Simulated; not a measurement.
# Amorphous B2O3: valence band and core levels, part 7 of 8

How wide do site differences make the core lines of amorphous B2O3?

DFT, PBE, plane-wave PAW, scalar-relativistic; PAW set soft_1.

So far. Step 5 (Dynamics at 300 K): Beyond half the shortest lattice vector, 4.0 Å, g(r) counts periodic images.

## (7) Valence states (continued)

Electrostatic potential energy in the ab plane at fractional z = 0.076, with atoms of B and O within 0.2 Å of it. With pseudopotentials it is smooth inside the atoms' cores, unlike the true potential.

Values in eV, 12 rows by 16 columns, each cell a mean:
```
-25   5   8   8   8   8   8   8   8   8   7   5   3   1 -23 -38
 -2   6   8   8   9   8   8   7   6   6   6   6   6   6   0 -10
  6   7   8   8   8   8   4 -19 -23  -4   1   3   6   7   7   6
  7   8   8   8   8   8  -1 -31 -35 -11  -1   1  -3   4   7   7
  8   8   7   7   7   8   7   1  -1   3   3  -2 -19  -5   6   8
  8   8   8   7   7   8   8   7   7   6   3 -10 -28 -17   2   7
  7   8   8   7   7   7   8   8   6 -11 -22 -25 -37 -29 -16  -9
  7   8   8   8   7   7   7   7   0 -30 -37 -17  -6  -2 -10  -6
  8   8   8   8   7   7   4   2 -11 -28 -19   1   5   6   7   7
  7   8   8   8   7   2 -24 -22 -25 -38 -25  -4   3   3   4   6
  7   8   8   8   8   6  -6  -5  -2 -10 -32 -35 -16 -18 -10   2
 -5   7   8   8   8   8   8   8   7   4 -18 -26 -15 -24 -21 -19
```
Columns run along a (7.9 Å; values clipped at the 3rd and 97th percentile), rows up along b (7.9 Å). Atoms in or near the plane, at fractional coordinates: B at (0.58, 0.21), B at (0.78, 0.47), O at (0.69, 0.08), O at (0.96, 0.95), O at (0.49, 0.72), O at (0.63, 0.38).

ELF in the ab plane at fractional z = 0.076, with atoms of B and O within 0.2 Å of it. It is the smooth field of the valence electrons, not physical close to the nuclei.

Values, 12 rows by 16 columns, each cell a mean:
```
0.78 0.61 0.07 0.01 0.00 0.00 0.01 0.02 0.02 0.16 0.44 0.43 0.18 0.45 0.75 0.47
0.58 0.18 0.06 0.13 0.03 0.03 0.31 0.51 0.44 0.24 0.07 0.03 0.03 0.22 0.62 0.72
0.09 0.06 0.24 0.26 0.03 0.17 0.75 0.81 0.73 0.73 0.33 0.17 0.22 0.12 0.09 0.16
0.01 0.06 0.16 0.09 0.01 0.21 0.76 0.70 0.56 0.68 0.28 0.52 0.76 0.73 0.30 0.03
0.01 0.01 0.02 0.01 0.01 0.05 0.35 0.61 0.56 0.27 0.18 0.64 0.82 0.72 0.27 0.03
0.36 0.10 0.01 0.00 0.00 0.01 0.03 0.06 0.09 0.17 0.19 0.39 0.52 0.36 0.29 0.40
0.76 0.34 0.02 0.00 0.00 0.00 0.01 0.11 0.64 0.82 0.72 0.69 0.14 0.53 0.79 0.83
0.65 0.18 0.01 0.00 0.02 0.10 0.09 0.08 0.56 0.73 0.56 0.75 0.33 0.51 0.78 0.82
0.15 0.02 0.02 0.01 0.10 0.49 0.63 0.46 0.33 0.58 0.67 0.37 0.07 0.11 0.33 0.37
0.01 0.01 0.03 0.02 0.21 0.75 0.83 0.80 0.55 0.13 0.53 0.48 0.31 0.17 0.09 0.04
0.19 0.05 0.01 0.01 0.19 0.72 0.85 0.71 0.29 0.53 0.75 0.61 0.79 0.42 0.31 0.34
0.75 0.49 0.06 0.00 0.05 0.31 0.45 0.23 0.06 0.53 0.80 0.73 0.68 0.35 0.75 0.76
```
Columns run along a (7.9 Å), rows up along b (7.9 Å). Atoms in or near the plane, at fractional coordinates: B at (0.58, 0.21), B at (0.78, 0.47), O at (0.69, 0.08), O at (0.96, 0.95), O at (0.49, 0.72), O at (0.63, 0.38).

Recipe: projected DOS times atomic cross section and asymmetry factor (unpolarised light, 90° from the beam), occupied states only, Fermi edge at 20 K, a Lorentzian width of 0.05 eV growing by 0 eV per eV of binding energy, and a resolution of 0.45 eV. Curves are cut 10 eV under the photon energy, above any shell that the free atom's threshold puts out of reach, or at the lower edge of the window: 11.2 eV at 21.2 eV, 22.7 eV at 40.8 eV, 22.7 eV at 100 eV, 22.7 eV at 1486.7 eV and 22.7 eV at 5414.7 eV. Matrix elements of the solid and inelastic losses aren't modelled, nor non-dipole terms, which matter above 3 keV.

Share of each shell in the spectrum's area (%), by photon energy:

| shell | 21.2 eV | 40.8 eV | 100 eV | 1486.7 eV | 5414.7 eV |
| --- | --- | --- | --- | --- | --- |
| B 2s | 1.2 | 2.2 | 2.5 | 3.2 | 2.7 |
| B 2p | 9.5 | 4.8 | 1.6 | 0.1 | 0.0 |
| O 2s | 0.0 | 7.4 | 22.4 | 83.0 | 93.3 |
| O 2p | 89.3 | 85.6 | 73.5 | 13.7 | 4.0 |

Cross sections used, in Mb an electron:

| shell | 21.2 eV | 40.8 eV | 100 eV | 1486.7 eV | 5414.7 eV |
| --- | --- | --- | --- | --- | --- |
| B 2s | 0.80 | 0.48 | 0.12 | 1.4e-4 | 2.8e-6 |
| B 2p | 1.6 | 0.36 | 0.027 | 2.4e-6 | 1.4e-8 |
| O 2s | - | 0.40 | 0.26 | 9.4e-4 | 2.4e-5 |
| O 2p | 2.7 | 1.6 | 0.29 | 6.3e-5 | 4.6e-7 |

The largest force component on a free atom is 0.037 eV/Å, a little over the usual target of 0.03 eV/Å.

## (8) Z+1 stand-in on atom 1

System of this step: B15CO24. The cell holds 40 atoms: 1 C, 15 B and 24 O. Its edges and angles: a = 7.937 Å, b = 7.937 Å, c = 7.937 Å, α = 90.0°, β = 90.0°, γ = 90.0°.

An atom with a screened core hole acts much like the next element, so total energies with that element on different sites give core-level shifts.

The input, input.yaml:

```yaml
crystal:
  lattice:
    - [7.936535026, 0.0, 0.0]
    - [0.0, 7.936535026, 0.0]
    - [0.0, 0.0, 7.936535026]
  atoms:
    - { symbol: C, position: [0.4852802465, 0.752944723, 0.4467551711] }
    - { symbol: B, position: [0.3247322346, 1.2337694407, 0.2715296935] }
    - { symbol: B, position: [0.5103047527, 0.4345840739, 0.4487469064] }
    - { symbol: B, position: [0.2239648585, 0.1701363554, 0.7673314513] }
    - { symbol: B, position: [0.580654036, 0.2135242842, 0.0937023673] }
    - { symbol: B, position: [0.0019077728, 0.2327743118, 0.3417190158] }
    - { symbol: B, position: [0.6284536308, 0.7145956171, 0.1860664535] }
    - { symbol: B, position: [0.7778717836, 0.4688565288, 0.0784662191] }
    - { symbol: B, position: [0.9648151086, 0.4096999431, 0.8356578881] }
    - { symbol: B, position: [0.8251384448, 0.3769645046, 0.5579097873] }
    - { symbol: B, position: [0.1906780535, 0.6432101019, 0.8448942971] }
    - { symbol: B, position: [0.8420596183, 1.0617307229, 1.1321907911] }
    - { symbol: B, position: [0.4917236972, 0.6864438405, 0.9096829052] }
    - { symbol: B, position: [0.4712479461, 0.9946037188, 0.6398208432] }
    - { symbol: B, position: [-0.0064075388, 0.8741794645, 0.9253331788] }
    - { symbol: B, position: [0.7174310646, 0.8725451442, 0.7668206437] }
    - { symbol: O, position: [0.8865766621, 0.8785371652, 0.7901509895] }
    - { symbol: O, position: [0.4332009784, 0.5902600526, 0.4630084352] }
    - { symbol: O, position: [0.6259442168, 0.7320612821, 0.810537029] }
    - { symbol: O, position: [0.6879998625, 1.0816390486, 0.0532307258] }
    - { symbol: O, position: [0.4009914413, 0.8780218702, 0.5382086894] }
    - { symbol: O, position: [0.3679640728, 1.1157700744, 0.717963686] }
    - { symbol: O, position: [0.4153119747, 1.1783726076, 0.1332401599] }
    - { symbol: O, position: [-0.0380128186, 0.9529442695, 1.0755216344] }
    - { symbol: O, position: [-0.0254168027, 1.342504252, 0.4716728552] }
    - { symbol: O, position: [0.076198158, 0.5349975648, -0.2182558129] }
    - { symbol: O, position: [0.1492257972, 0.7995562196, -0.0902240827] }
    - { symbol: O, position: [0.9218567013, 0.4085165703, 1.0099712818] }
    - { symbol: O, position: [0.6120552881, 0.7970871649, 0.3387317899] }
    - { symbol: O, position: [0.6375029351, 1.0020951901, 0.6827022357] }
    - { symbol: O, position: [0.8252485241, 0.3813634534, 0.728499259] }
    - { symbol: O, position: [0.8634912689, 1.1479029898, 0.2805723882] }
    - { symbol: O, position: [-0.226161588, 0.629168611, 0.1471621085] }
    - { symbol: O, position: [0.677870695, 0.4107374472, 0.4733934036] }
    - { symbol: O, position: [0.4931595886, 0.7218395259, 1.0792489647] }
    - { symbol: O, position: [0.1561782519, 0.2029346516, 0.2705558491] }
    - { symbol: O, position: [0.4062699098, 0.3019009827, 0.4083995178] }
    - { symbol: O, position: [0.3594766005, 0.6026233202, -0.161120835] }
    - { symbol: O, position: [0.6276266744, 0.3796548644, 0.092217253] }
    - { symbol: O, position: [0.0882688853, 1.2240060361, 0.8218095741] }
kpoints:
  mp_grid: { grid: [2, 2, 2] }
scf:
  occupations: { method: fermi_dirac, width: 0.03 }
  n_extra_bands: 30
hamiltonian:
  xc: pbe
  pseudopotentials: { kind: paw, paw: { folder: soft_1 } }
output:
  forces: true
  stress: true
```

Run with:

```sh
$ dft run input.yaml --threads 8 --pin off --max-ram 23552MiB --backend cpu --events-out ev --progress --plain --runs-dir out
```

Numbers of over 12 decimals in the logs are rounded to 6 here.

The program printed:

```text
[...]
Crystal: 40 atoms, lattice volume = 499.911 Å³
Basis set: ecut = 420 eV, 9771 PW (Γ), exchange–correlation on 108×108×108 points (8 copies of the dense FFT grid, shifted against one another)
Bands: 127, of which v1, the nominal top of the filled ones, is band 97 counted from 1 (96 counted from 0)
Symmetry: 1 space group operations
[...]
k-points: 8
[...]
SCF iter   1: F=—  HF=-16250.715145 eV  |F-HF|=—  |Δ(HF+E_count)|=         —  Δρ=1.16e-1  dr2=5.70e1  ethr=3.10e-3  ⟨swp⟩=6.0  Hψ=4311  notcnv=0  defer=63
[...]
SCF iter  45: F=-16233.823287 eV  HF=-16233.823287 eV  |F-HF|=3.57e-8  |Δ(HF+E_count)|=   1.34e-8  Δρ=3.12e-6  dr2=5.77e-8  ethr=5.18e-11  ⟨swp⟩=4.0  Hψ=2940  notcnv=0
SCF 1 converged in 45 iterations: F = -16233.823287 eV  dr2 = 5.77e-8
[...]
SCF converged after 45 iterations
Free energy (F): -16233.823287 eV
[...]
Internal energy: -16233.785843 eV  (E = F + TS)
E sigma→0 (E₀):  -16233.804565 eV
Entropy (-TS):   -0.037444 eV (-0.936 meV/atom)
Fermi energy:    4.792996 eV
[...]
--- Forces (eV/Å), atoms counted from 1 ---
  atom   1  C      0.24030243     0.03615561     0.37512876
  atom   2  B     -0.05020040    -0.01945809    -0.06814605
  atom   3  B      0.55885685    -0.27872231     0.16091846
  atom   4  B     -0.01076097    -0.02141406     0.00067514
  atom   5  B     -0.00494954    -0.01457259     0.00214672
  atom   6  B      0.00230833     0.00480007     0.02100678
  atom   7  B     -0.44316480    -0.33367357    -0.80839235
  atom   8  B      0.02357653    -0.09719836    -0.07234073
  atom   9  B      0.04145489    -0.03114119    -0.03940035
  atom  10  B     -0.02601691     0.02971692     0.02815508
  atom  11  B     -0.00017397    -0.00124223     0.02487505
  atom  12  B      0.04082509     0.01780666    -0.03832625
  atom  13  B      0.08466783     0.05365060    -0.12177119
  atom  14  B      0.71474798     0.37422987     0.50381388
  atom  15  B     -0.00129302     0.00133426    -0.06606033
  atom  16  B     -0.10404599    -0.10008084    -0.11211532
  atom  17  O      0.04958496     0.00639119     0.03176273
  atom  18  O     -0.58486389     1.66327200    -0.28429507
  atom  19  O     -0.02999666    -0.01945830     0.15137886
  atom  20  O     -0.00976986     0.00130542     0.01885738
  atom  21  O     -0.22095321    -1.67904940    -1.38212458
  atom  22  O      0.00026613    -0.20653668    -0.17113340
  atom  23  O      0.00343239     0.00098345     0.03232015
  atom  24  O     -0.02337186     0.01304866     0.04271767
  atom  25  O      0.01351945    -0.00188092    -0.01038705
  atom  26  O      0.00139228     0.00457588    -0.00984081
  atom  27  O      0.00134918    -0.00234633    -0.00004814
  atom  28  O     -0.06426156     0.03638532     0.05436517
  atom  29  O     -0.17409869     0.02393859     1.52123625
  atom  30  O      0.03019769     0.06136911    -0.13344352
  atom  31  O     -0.00248292    -0.00515000    -0.00306761
  atom  32  O     -0.00581805    -0.00905947    -0.00151890
  atom  33  O     -0.09318392     0.21456630     0.19021384
  atom  34  O      0.08939663     0.05623066    -0.15085554
  atom  35  O      0.07354749    -0.04781294     0.19439277
  atom  36  O      0.01329384     0.00946680    -0.00245403
  atom  37  O     -0.04811808     0.21196394     0.10165666
  atom  38  O     -0.02819069    -0.02152025    -0.02242340
  atom  39  O      0.01996442     0.03075265     0.01346361
  atom  40  O     -0.07699680     0.03835208     0.02905867
  max |Σ_I F_I| component: 2.74e-5 eV/Å
--- Stress (GPa, compression-positive) ---
        0.400466       0.895302       1.086381
        0.895306      -0.324270      -0.304643
        1.086373      -0.304650       1.390378
  P = ⅓ Tr σ = 0.4889 GPa (4.889 kbar)
```

Wall time 16 s (8 threads of Arm Neoverse V2, shared host); peak memory 2.4 GiB.

This run has no spin polarisation although its electron count is odd.

This step gave:

```
free energy             : -16233.8233 eV
energy at zero smearing : -16233.8046 eV
smearing term TS        : 0.03744 eV
Fermi energy            : 4.793 eV
pressure                : 0.4889 GPa
```

Forces of up to 2.19 eV/Å remain, so this geometry is not at rest at this level.

## (9) Z+1 stand-in on atom 2

System of this step: B15CO24. The cell holds 40 atoms: 15 B, 1 C and 24 O. Its edges and angles: a = 7.937 Å, b = 7.937 Å, c = 7.937 Å, α = 90.0°, β = 90.0°, γ = 90.0°.

The same swap on atom 2.

input.yaml: that of step 8 with these lines changed.

```diff
@@ -6,4 +6,4 @@
   atoms:
-    - { symbol: C, position: [0.4852802465, 0.752944723, 0.4467551711] }
-    - { symbol: B, position: [0.3247322346, 1.2337694407, 0.2715296935] }
+    - { symbol: B, position: [0.4852802465, 0.752944723, 0.4467551711] }
+    - { symbol: C, position: [0.3247322346, 1.2337694407, 0.2715296935] }
     - { symbol: B, position: [0.5103047527, 0.4345840739, 0.4487469064] }
```

The program printed:

```text
[...]
Crystal: 40 atoms, lattice volume = 499.911 Å³
Basis set: ecut = 420 eV, 9771 PW (Γ), exchange–correlation on 108×108×108 points (8 copies of the dense FFT grid, shifted against one another)
Bands: 127, of which v1, the nominal top of the filled ones, is band 97 counted from 1 (96 counted from 0)
Symmetry: 1 space group operations
[...]
k-points: 8
[...]
atom  37  O     -0.85959323    -1.50766503    -0.95285988
  atom  38  O      0.00710956     0.00022229    -0.01803372
  atom  39  O     -0.03019733    -0.02060489     0.15659210
  atom  40  O     -0.02469480     0.00077762     0.01679751
  max |Σ_I F_I| component: 1.25e-4 eV/Å
--- Stress (GPa, compression-positive) ---
       -0.960969       0.748755       0.665134
        0.748758       1.030888      -0.349295
        0.665126      -0.349303       1.015121
  P = ⅓ Tr σ = 0.3617 GPa (3.617 kbar)
[key lines of the parts left out:]
SCF converged after 34 iterations
Free energy (F): -16233.658365 eV
Fermi energy:    4.929461 eV
```

Run time: 12 s. Hardware: 8 threads; peak memory 2.4 GiB; 92 s of CPU time.

Numbers from this step:

```
free energy             : -16233.6584 eV
energy at zero smearing : -16233.6429 eV
smearing term TS        : 0.03095 eV
Fermi energy            : 4.929 eV
pressure                : 0.3617 GPa
```

The run ends at a pressure of 0.36 GPa, with forces up to 2.3 eV/Å.

## (10) Z+1 stand-in on atom 3

System of this step: B15CO24. The cell holds 40 atoms: 15 B, 1 C and 24 O. Its edges and angles: a = 7.937 Å, b = 7.937 Å, c = 7.937 Å, α = 90.0°, β = 90.0°, γ = 90.0°.

The same swap on atom 3.

input.yaml: that of step 9 with these lines changed.

```diff
@@ -7,4 +7,4 @@
     - { symbol: B, position: [0.4852802465, 0.752944723, 0.4467551711] }
-    - { symbol: C, position: [0.3247322346, 1.2337694407, 0.2715296935] }
-    - { symbol: B, position: [0.5103047527, 0.4345840739, 0.4487469064] }
+    - { symbol: B, position: [0.3247322346, 1.2337694407, 0.2715296935] }
+    - { symbol: C, position: [0.5103047527, 0.4345840739, 0.4487469064] }
     - { symbol: B, position: [0.2239648585, 0.1701363554, 0.7673314513] }
```

The program printed:

```text
[...]
Crystal: 40 atoms, lattice volume = 499.911 Å³
Basis set: ecut = 420 eV, 9771 PW (Γ), exchange–correlation on 108×108×108 points (8 copies of the dense FFT grid, shifted against one another)
Bands: 127, of which v1, the nominal top of the filled ones, is band 97 counted from 1 (96 counted from 0)
Symmetry: 1 space group operations
[...]
k-points: 8
[...]
atom  37  O      0.84053193     1.31464876     1.29067057
  atom  38  O     -0.03738783     0.01483509    -0.00617547
  atom  39  O      0.02578382    -0.09896354    -0.08218649
  atom  40  O     -0.09657030     0.02822731     0.01600841
  max |Σ_I F_I| component: 4.62e-5 eV/Å
--- Stress (GPa, compression-positive) ---
       -0.383259       0.740902       0.247069
        0.740906      -0.325673      -0.231791
        0.247058      -0.231799       2.039758
  P = ⅓ Tr σ = 0.4436 GPa (4.436 kbar)
[key lines of the parts left out:]
SCF converged after 47 iterations
Free energy (F): -16233.487381 eV
Fermi energy:    4.992004 eV
```

Elapsed: 16 s, on 8 threads; peak memory 2.4 GiB.

This step gave:

- free energy: -16233.4874 eV
- energy at zero smearing: -16233.4682 eV
- smearing term TS: 0.03832 eV
- Fermi energy: 4.992 eV
- pressure: 0.4436 GPa

The run ends at a pressure of 0.44 GPa, with forces up to 2.0 eV/Å.

## (11) Z+1 stand-in on atom 17

System of this step: B16O23F. The cell holds 40 atoms: 16 B, 1 F and 23 O. Its edges and angles: a = 7.937 Å, b = 7.937 Å, c = 7.937 Å, α = 90.0°, β = 90.0°, γ = 90.0°.

The same swap on atom 17.

input.yaml: that of step 10 with these lines changed.

```diff
@@ -8,3 +8,3 @@
     - { symbol: B, position: [0.3247322346, 1.2337694407, 0.2715296935] }
-    - { symbol: C, position: [0.5103047527, 0.4345840739, 0.4487469064] }
+    - { symbol: B, position: [0.5103047527, 0.4345840739, 0.4487469064] }
     - { symbol: B, position: [0.2239648585, 0.1701363554, 0.7673314513] }
@@ -22,3 +22,3 @@
     - { symbol: B, position: [0.7174310646, 0.8725451442, 0.7668206437] }
-    - { symbol: O, position: [0.8865766621, 0.8785371652, 0.7901509895] }
+    - { symbol: F, position: [0.8865766621, 0.8785371652, 0.7901509895] }
     - { symbol: O, position: [0.4332009784, 0.5902600526, 0.4630084352] }
```

The program printed:

```text
[...]
Crystal: 40 atoms, lattice volume = 499.911 Å³
Basis set: ecut = 420 eV, 9771 PW (Γ), exchange–correlation on 108×108×108 points (8 copies of the dense FFT grid, shifted against one another)
Bands: 127, of which v1, the nominal top of the filled ones, is band 97 counted from 1 (96 counted from 0)
Symmetry: 1 space group operations
[...]
k-points: 8
[...]
atom  37  O      0.04067486     0.05407073     0.02658797
  atom  38  O      0.02794034     0.08263821    -0.04942915
  atom  39  O      0.13768475     0.11627062    -0.01182548
  atom  40  O     -0.67192399     0.32634454     0.24643965
  max |Σ_I F_I| component: 3.90e-4 eV/Å
--- Stress (GPa, compression-positive) ---
        2.353403       0.639726       1.056203
        0.639733       1.195970       0.038151
        1.056196       0.038144       2.691116
  P = ⅓ Tr σ = 2.0802 GPa (20.802 kbar)
[key lines of the parts left out:]
SCF converged after 26 iterations
Free energy (F): -16380.759205 eV
Fermi energy:    5.810487 eV
```

Run time: 10 s. Hardware: 8 threads; peak memory 2.4 GiB; 78 s of CPU time.

This step gave:

```
free energy             : -16380.7592 eV
energy at zero smearing : -16380.7391 eV
smearing term TS        : 0.04014 eV
Fermi energy            : 5.810 eV
pressure                : 2.080 GPa
```

The run ends at a pressure of 2.08 GPa, with forces up to 5.8 eV/Å.

## (12) Z+1 stand-in on atom 18

System of this step: B16O23F. The cell holds 40 atoms: 16 B, 23 O and 1 F. Its edges and angles: a = 7.937 Å, b = 7.937 Å, c = 7.937 Å, α = 90.0°, β = 90.0°, γ = 90.0°.

The same swap on atom 18.

input.yaml: that of step 11 with these lines changed.

```diff
@@ -22,4 +22,4 @@
     - { symbol: B, position: [0.7174310646, 0.8725451442, 0.7668206437] }
-    - { symbol: F, position: [0.8865766621, 0.8785371652, 0.7901509895] }
-    - { symbol: O, position: [0.4332009784, 0.5902600526, 0.4630084352] }
+    - { symbol: O, position: [0.8865766621, 0.8785371652, 0.7901509895] }
+    - { symbol: F, position: [0.4332009784, 0.5902600526, 0.4630084352] }
     - { symbol: O, position: [0.6259442168, 0.7320612821, 0.810537029] }
```

The program printed:

```text
[...]
Crystal: 40 atoms, lattice volume = 499.911 Å³
Basis set: ecut = 420 eV, 9771 PW (Γ), exchange–correlation on 108×108×108 points (8 copies of the dense FFT grid, shifted against one another)
Bands: 127, of which v1, the nominal top of the filled ones, is band 97 counted from 1 (96 counted from 0)
Symmetry: 1 space group operations
[...]
k-points: 8
[...]
atom  37  O      0.00498147     1.23311313     0.39329652
  atom  38  O      0.03149067    -0.16646168    -0.24603653
  atom  39  O      0.00579221     0.02078732    -0.00076068
  atom  40  O     -0.47504810     0.25359406     0.16905780
  max |Σ_I F_I| component: 3.54e-4 eV/Å
--- Stress (GPa, compression-positive) ---
        1.334050       0.702484       0.543565
        0.702485       2.783551       0.198990
        0.543554       0.198982       2.133512
  P = ⅓ Tr σ = 2.0837 GPa (20.837 kbar)
[key lines of the parts left out:]
SCF converged after 21 iterations
Free energy (F): -16380.816060 eV
Fermi energy:    5.857791 eV
```

Elapsed: 11 s, on 8 threads; peak memory 2.4 GiB; 77 s of CPU time.

Numbers from this step:

```yaml
free_energy: -16380.8161 eV
energy_at_zero_smearing: -16380.8010 eV
smearing_term_ts: 0.03004 eV
fermi_energy: 5.858 eV
pressure: 2.084 GPa
```

The run ends at a pressure of 2.08 GPa, with forces up to 5.4 eV/Å.

[end of part 7 of 8]

[Logs are printed without paths, hosts, clocks, repeated set-up lines and the standing remarks that a program may print on its own settings, such as how far it seeks lower states.]

[Hosts, paths, dates, database ids (printed as entryN), source tags and the programs' standing remarks are cut or masked in the printed files.]

[Maps of the electrostatic potential energy from the program leave out the sawtooth potential of an applied field or a dipole correction, so their vacuum need not be flat; work functions include it.]
